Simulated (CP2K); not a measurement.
# Inner-shell spectrum of tetramethylsilane, part 2 of 2

Wanted: line positions and strengths at the C K edge of tetramethylsilane.

CP2K 2026.2; core excitations of tetramethylsilane by linear-response TDDFT with core-valence separation.

So far. Step 4 (GW2X correction, C K edge): Against PBEh(45%) in aug-pc-1, the leading line moves by +5.82 eV, to 289.45 eV. Step 5 (Another functional, C K edge): For C1 the rule picks another line of the list in the two runs, so no shift is given.

## Step 6: Another basis, C K edge

Level of this step: core excitations by linear-response TDDFT with core-valence separation, all-electron GAPW, PBEh(45%) (CP2K).

Changed: basis from aug-pc-1 to pc-1.

The input, run.inp:

```
&GLOBAL
  PROJECT mol
  RUN_TYPE ENERGY
  PRINT_LEVEL LOW
  PREFERRED_DIAG_LIBRARY SCALAPACK
&END GLOBAL
&FORCE_EVAL
  &DFT
    BASIS_SET_FILE_NAME EMSL_BASIS_SETS
    POTENTIAL_FILE_NAME POTENTIAL
    AUTO_BASIS RI_XAS MEDIUM
    CHARGE 0
    &MGRID
      CUTOFF 300
      REL_CUTOFF 50
      NGRIDS 5
    &END MGRID
    &QS
      METHOD GAPW
    &END QS
    &POISSON
      PERIODIC NONE
      PSOLVER WAVELET
    &END POISSON
    &SCF
      SCF_GUESS ATOMIC
      EPS_SCF 1.0E-07
      MAX_SCF 60
    &END SCF
    &XC
      &XC_FUNCTIONAL
        &HYB_GGA_XC_PBEH
          _BETA 0.45
        &END HYB_GGA_XC_PBEH
      &END XC_FUNCTIONAL
      &HF
        FRACTION 0.45
        &MEMORY
          MAX_MEMORY 6000
        &END MEMORY
      &END HF
    &END XC
    &XAS_TDP
      &DONOR_STATES
        DEFINE_EXCITED BY_INDEX
        ATOM_LIST 1
        STATE_TYPES 1s
        N_SEARCH 9
        LOCALIZE
      &END DONOR_STATES
      TAMM_DANCOFF T
      N_EXCITED 30
      GRID C 150 200
      &KERNEL
        RI_REGION 3
        &XC_FUNCTIONAL
          &HYB_GGA_XC_PBEH
            _BETA 0.45
          &END HYB_GGA_XC_PBEH
        &END XC_FUNCTIONAL
        &EXACT_EXCHANGE
          FRACTION 0.45
        &END EXACT_EXCHANGE
      &END KERNEL
    &END XAS_TDP
    &LOCALIZE
    &END LOCALIZE
  &END DFT
  &SUBSYS
    &CELL
      ABC 13 13 13
      PERIODIC NONE
    &END CELL
    &TOPOLOGY
      &CENTER_COORDINATES
      &END CENTER_COORDINATES
    &END TOPOLOGY
    &COORD
      C    -0.403512   -1.194600   -1.395982
      Si    0.000077    0.000239    0.000290
      C     0.008838    1.760712   -0.665387
      C    -1.299185   -0.154763    1.353126
      C     1.694457   -0.410813    0.708722
      H    -1.390288   -0.982020   -1.833717
      H    -0.416254   -2.235882   -1.040597
      H     0.338905   -1.130313   -2.205494
      H     0.241300    2.487679    0.127072
      H    -0.969712    2.033356   -1.088246
      H     0.759424    1.884940   -1.460135
      H    -2.304282    0.079024    0.971209
      H    -1.330309   -1.174970    1.763879
      H    -1.093794    0.532601    2.187289
      H     1.723651   -1.436141    1.106764
      H     2.479171   -0.330492   -0.058289
      H     1.961515    0.271440    1.529496
    &END COORD
    &KIND C
      BASIS_SET pc-1
      POTENTIAL ALL
    &END KIND
    &KIND Si
      BASIS_SET pc-1
      POTENTIAL ALL
    &END KIND
    &KIND H
      BASIS_SET pc-1
      POTENTIAL ALL
    &END KIND
  &END SUBSYS
&END FORCE_EVAL
```

The run is started by

```
$ OMP_NUM_THREADS=4 cp2k.psmp -i run.inp -o run.out
```

Numbers of over 12 decimals in the logs are rounded to 6 here.

What it wrote:

```text
 [... SCF ...]
 Total energy:                                              -448.886741
 [...]
  # Start of calculations for donor state of type 1s for atom   1 of kind C
    The following localized MO(s) have been associated with the donor state(s)
    based on the overlap with the components of a minimal STO basis:
                                             Spin   MO index     overlap(sum)
                                                1          5          0.99865
    The next best overlap for spin 1 is 0.00000 for MO with index    1
    Mulliken population analysis retricted to the associated MO(s) yields:
                                                  Spin  MO index     charge
                                                     1         5      0.999
    Calculations done:
    First singlet XAS excitation energy (eV):                283.575150
  !===========================================================================!
  !     End of TDDFPT driven X-rays absorption spectroscopy calculations      !
  !===========================================================================!
 ENERGY| Total FORCE_EVAL ( QS ) energy [hartree]           -448.886741
```

Elapsed: 40 s, on 4 threads of Intel Xeon 6975P-C (Granite Rapids), shared host; peak memory 1.5 GiB; 92 s of CPU time.

Against PBEh(45%) in aug-pc-1, the leading line moves by +0.66 eV, to 284.29 eV; the strength of C1's goes from 0.0343 to 0.0667. The next line of C1 over the strength cut lies 0.95 eV higher, against 0.31.

```tsv
atom	energy (eV)	states	strength, one atom
C1 (bonded to Si and 3 H), 4 alike	283.57	1	0.0033
	284.29	2	0.0667
	285.24	1	0.0184
	285.45	2	0.0068
```

## Step 7: A changed run, C K edge

In this try the input is made faulty on purpose, to show what that does.

The input, run.inp:

```
&GLOBAL
  PROJECT mol
  RUN_TYPE ENERGY
  PRINT_LEVEL LOW
  PREFERRED_DIAG_LIBRARY SCALAPACK
&END GLOBAL
&FORCE_EVAL
  &DFT
    BASIS_SET_FILE_NAME EMSL_BASIS_SETS
    POTENTIAL_FILE_NAME POTENTIAL
    AUTO_BASIS RI_XAS MEDIUM
    CHARGE 0
    &MGRID
      CUTOFF 300
      REL_CUTOFF 50
      NGRIDS 5
    &END MGRID
    &QS
      METHOD GAPW
    &END QS
    &POISSON
      PERIODIC NONE
      PSOLVER WAVELET
    &END POISSON
    &SCF
      SCF_GUESS ATOMIC
      EPS_SCF 1.0E-07
      MAX_SCF 3
    &END SCF
    &XC
      &XC_FUNCTIONAL
        &HYB_GGA_XC_PBEH
          _BETA 0.45
        &END HYB_GGA_XC_PBEH
      &END XC_FUNCTIONAL
      &HF
        FRACTION 0.45
        &MEMORY
          MAX_MEMORY 6000
        &END MEMORY
      &END HF
    &END XC
    &XAS_TDP
      &DONOR_STATES
        DEFINE_EXCITED BY_INDEX
        ATOM_LIST 1
        STATE_TYPES 1s
        N_SEARCH 9
        LOCALIZE
      &END DONOR_STATES
      TAMM_DANCOFF T
      N_EXCITED 30
      GRID C 150 200
      &KERNEL
        RI_REGION 3
        &XC_FUNCTIONAL
          &HYB_GGA_XC_PBEH
            _BETA 0.45
          &END HYB_GGA_XC_PBEH
        &END XC_FUNCTIONAL
        &EXACT_EXCHANGE
          FRACTION 0.45
        &END EXACT_EXCHANGE
      &END KERNEL
    &END XAS_TDP
    &LOCALIZE
    &END LOCALIZE
  &END DFT
  &SUBSYS
    &CELL
      ABC 13 13 13
      PERIODIC NONE
    &END CELL
    &TOPOLOGY
      &CENTER_COORDINATES
      &END CENTER_COORDINATES
    &END TOPOLOGY
    &COORD
      C    -0.403512   -1.194600   -1.395982
      Si    0.000077    0.000239    0.000290
      C     0.008838    1.760712   -0.665387
      C    -1.299185   -0.154763    1.353126
      C     1.694457   -0.410813    0.708722
      H    -1.390288   -0.982020   -1.833717
      H    -0.416254   -2.235882   -1.040597
      H     0.338905   -1.130313   -2.205494
      H     0.241300    2.487679    0.127072
      H    -0.969712    2.033356   -1.088246
      H     0.759424    1.884940   -1.460135
      H    -2.304282    0.079024    0.971209
      H    -1.330309   -1.174970    1.763879
      H    -1.093794    0.532601    2.187289
      H     1.723651   -1.436141    1.106764
      H     2.479171   -0.330492   -0.058289
      H     1.961515    0.271440    1.529496
    &END COORD
    &KIND C
      BASIS_SET aug-pc-1
      POTENTIAL ALL
    &END KIND
    &KIND Si
      BASIS_SET aug-pc-1
      POTENTIAL ALL
    &END KIND
    &KIND H
      BASIS_SET aug-pc-1
      POTENTIAL ALL
    &END KIND
  &END SUBSYS
&END FORCE_EVAL
```

What it wrote:

```text
[banner, memory and clock lines left out]
 [... set-up lines ...]
 [... banner ...]
 TOTAL NUMBERS AND MAXIMUM NUMBERS
  Total number of            - Atomic kinds:                                   3
                             - Atoms:                                         17
                             - Shell sets:                                   100
                             - Shells:                                       107
                             - Primitive Cartesian functions:                167
                             - Cartesian basis functions:                    237
                             - Spherical basis functions:                    227
  Maximum angular momentum of the orbital basis functions:                     2
 SCF PARAMETERS         Density guess:                                    ATOMIC
                        max_scf:                                               3
                        max_scf_history:                                       0
                        max_diis:                                              4
                        eps_scf:                                        1.00E-07
                        eps_scf_history:                                0.00E+00
                        eps_diis:                                       1.00E-01
                        eps_eigval:                                     1.00E-05
                        level_shift [a.u.]:                             0.000000
                        Mixing method:                           DIRECT_P_MIXING
                        No outer SCF
 Extrapolation method: initial_guess
 Number of electrons:                                                         50
 Number of occupied orbitals:                                                 25
 Number of molecular orbitals:                                                25
 Number of orbital functions:                                                227
 Number of independent orbital functions:                                    227
 SCF WAVEFUNCTION OPTIMIZATION
  Step     Update method      Time    Convergence         Total energy    Change
     1 P_Mix/Diag. 0.40E+00   17.7     3.58997474      -449.8292261799 -4.50E+02
     2 P_Mix/Diag. 0.40E+00    4.0     2.30306533      -449.2561005373  5.73E-01
     3 P_Mix/Diag. 0.40E+00    3.9     1.52157321      -449.0326205976  2.23E-01
  Leaving inner SCF loop after reaching     3 steps.
  Electronic density on regular grids:        -36.7842793341       13.2157206659
  Core density on regular grids:               50.0000000000       -0.0000000000
  Hard and soft densities (Lebedev):         -328.3071515592     -315.0914313260
  Total Rho_soft + Rho1_hard - Rho1_soft      -49.9999995673
  Total charge density (r-space):               0.0000004327
  Total Rho_soft + Rho0_soft (g-space):        -0.0000000021
  Overlap energy of the core charge distribution:               8.09216e-06
  Self energy of the core charge distribution:               -259.037081
  Core Hamiltonian energy:                                   -186.138969
  Hartree energy:                                              86.185471
  Exchange-correlation energy:                                 -9.404334
  Hartree-Fock Exchange energy:                               -20.222945
  GAPW| Exc from hard and soft atomic rho1:                   -16.877925
  GAPW| local Eh = 1 center integrals:                        -43.536846
  Total energy:                                              -449.032621
 *******************************************************************************
 *   ___                                                                       *
 *  /   \                                                                      *
 * [ABORT]                                                                     *
 *  \___/     SCF run NOT converged. To continue the calculation regardless,   *
 *    |             please set the keyword IGNORE_CONVERGENCE_FAILURE.         *
 *  O/|                                                                        *
 * /| |                                                                        *
 * / \                                                            qs_scf.F:702 *
 *******************************************************************************
```

Elapsed: 28 s, on 4 threads; peak memory 2.5 GiB.

The run stopped without converging, so none of its numbers is a property of the system.

The fault put into the input: the SCF is cut at three steps.

## Step 8: The C K edge level by level

```tsv
level	exact exchange (%)	C1 (eV)
PBE0	25	277.02
PBEh(45%)	45	283.63*
PBEh(45%) + GW2X	45	289.45*
```

Leading lines; a star marks one with a weaker line over the strength cut below it.

## Step 9: Summary of results

```yaml
c_1s_ionisation_energy_pbeh_45_gw2x: C1 290.62 eV
c_k_edge_leading_lines_pbeh_45_gw2x: C1 289.45 eV
```

Lines are vertical, at one geometry, with no vibrational structure. GW2X ionisation energies and lines can be off by 1 to 2 eV either way, and a good line position may hide errors that cancel. These values hold no scalar relativity, about 0.1 eV for C 1s. Rydberg lines, and the discretised continuum above threshold, depend on the basis and the box.

[Banner, clock and machine lines of the logs are left out without a mark of their own.]

[Logs are printed without paths, hosts, clocks, repeated set-up lines and the standing remarks that a program may print on its own settings, such as how far it seeks lower states.]

[Hosts, paths, dates, database ids (printed as entryN), source tags and the programs' standing remarks are cut or masked in the printed files.]
